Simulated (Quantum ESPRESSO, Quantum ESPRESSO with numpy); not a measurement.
# LiLaO2 (invented, CuAu-ordered zincblende type): electron mobility, acoustic against temperature, fitted and tested on a withheld row

System: LiLaO2 (invented, CuAu-ordered zincblende type), 1 Li, 1 La and 2 O in the cell, space group P-4m2. Cell as run: a = 3.986, b = 3.986, c = 3.518 Å, angles 90.0, 90.0, 90.0°, 4 atoms. From the study “LiLaO2 (invented, CuAu-ordered zincblende type): polar coupling, polarons and model mobilities”.

Method: DFT PBE, scalar-relativistic, plane waves, GBRV ultrasoft pseudopotentials (Quantum ESPRESSO 7.5). Settings shared by all rows: cutoff 45 Ry, fixed occupations. The continuum model cannot tell whether a carrier traps itself on a few atoms, as holes do in many halides and oxides. Two models stand side by side: the polaron model dresses the carrier and counts polar modes alone, while the relaxation-time model keeps the bare mass and adds acoustic and impurity scattering, so their mobilities need not agree. Hellwarth's formula also reads low where kT is well under the phonon energy, by about 3kT/2ħω. These are closed-form models on parabolic, isotropic bands, good for trends.

Models at n = N_ionised = 1e16 cm^-3; no intervalley or optical deformation scattering.

The table, with one value held back:

```
temperature (K)  electron mobility, acoustic (cm²/Vs)
            100                                  2580
            150                                  1410
            200                                   914
            300                                     ?
            400                                   323
            500                                   231
            700                                   140
```

**Question.** Choose a law, fit it, and give the withheld electron mobility, acoustic (temperature = 300 K).

**Law.** Phonon-limited mobilities often follow a power of the temperature over a limited range, a straight line of ln μ against ln T. Only rows from 200 K up are used. In symbols, ln μ = c0 + c1 ln T, with electron mobility, acoustic in cm²/Vs.

**Fit.** Least squares on 4 rows: the means are 6.01388 for ln T and 5.74488 for ln μ; the sums about the means are Sxx = 0.841449 and Sxy = -1.26075. So c1 = Sxy/Sxx = -1.4983 and c0 = 5.74488 − c1 × 6.01388 = 14.755.

```
temperature (K)    ln T    ln μ  computed    fit  computed − fit
            200  5.2983  6.8178       914  912.8             1.2
            400  5.9915  5.7777       323  323.1            -0.1
            500  6.2146  5.4424       231  231.3            -0.3
            700  6.5511  4.9416       140  139.7             0.3
```

The exponent is c1 = -1.5, so μ goes as T^-1.5 over this range. This recovers the T^(−3/2) law that the deformation-potential formula has built in.

**Prediction.** At temperature = 300 K, ln T = 5.7038, the fit gives ln μ = 6.2090, so the law predicts 497.2 cm²/Vs. The computed value is 497 cm²/Vs, within one unit of its last digit of the prediction. The row lies between fitted rows, so this is an interpolation.

Wall times in the study that this comes from, which may hold more runs than are used here (PBE, LiLaO2, 4 atoms, cutoff 45 Ry), on shared hosts:

| program | run | k-mesh | dense mesh | hardware | runs | wall time |
| --- | --- | --- | --- | --- | --- | --- |
| Quantum ESPRESSO's pw.x | SCF | 6×6×4 | – | 4 MPI ranks of Intel Xeon Platinum 8559C (Emerald Rapids) | 1 | 14 s |
| Quantum ESPRESSO's pw.x | cell relaxation | 6×6×6 | – | 4 MPI ranks of Intel Xeon Platinum 8559C (Emerald Rapids) | 1 | 4.2 min |
| Quantum ESPRESSO's pw.x | SCF | 6×6×6 | – | 4 MPI ranks of Intel Xeon Platinum 8559C (Emerald Rapids) | 1 | 13 s |
| Quantum ESPRESSO's pw.x | states at fixed density | 14×14×16 | 14×14×16 | 4 MPI ranks of Intel Xeon Platinum 8559C (Emerald Rapids) | 1 | 32 s |
| Quantum ESPRESSO's pw.x | bands at fixed density | – | – | 4 MPI ranks of Intel Xeon Platinum 8559C (Emerald Rapids) | 10 | 2.7 to 17 s each |
| Quantum ESPRESSO's pw.x | relaxation of atoms | 4×4×4 | – | 4 MPI ranks of Intel Xeon Platinum 8559C (Emerald Rapids) | 6 | 35 to 58 s each |
| Quantum ESPRESSO's ph.x | phonons by linear response | 6×6×6 | – | 4 MPI ranks of Intel Xeon Platinum 8559C (Emerald Rapids) | 1 | 3.8 min |
| Quantum ESPRESSO's dynmat.x | zone-centre modes, IR and Raman | 6×6×6 | – | 1 thread of Intel Xeon Platinum 8559C (Emerald Rapids) | 3 | 0.68 to 0.73 s each |

Each time is that of one step. Some steps read the files of earlier runs, which need not all be listed here.

[Launcher and loader lines and one remark on files are left out of these logs.]

[Logs are printed without paths, hosts, clocks, repeated set-up lines and the standing remarks that a program may print on its own settings, such as how far it seeks lower states.]

[Hosts, paths, dates, database ids (printed as entryN), source tags and the programs' standing remarks are cut or masked in the printed files.]
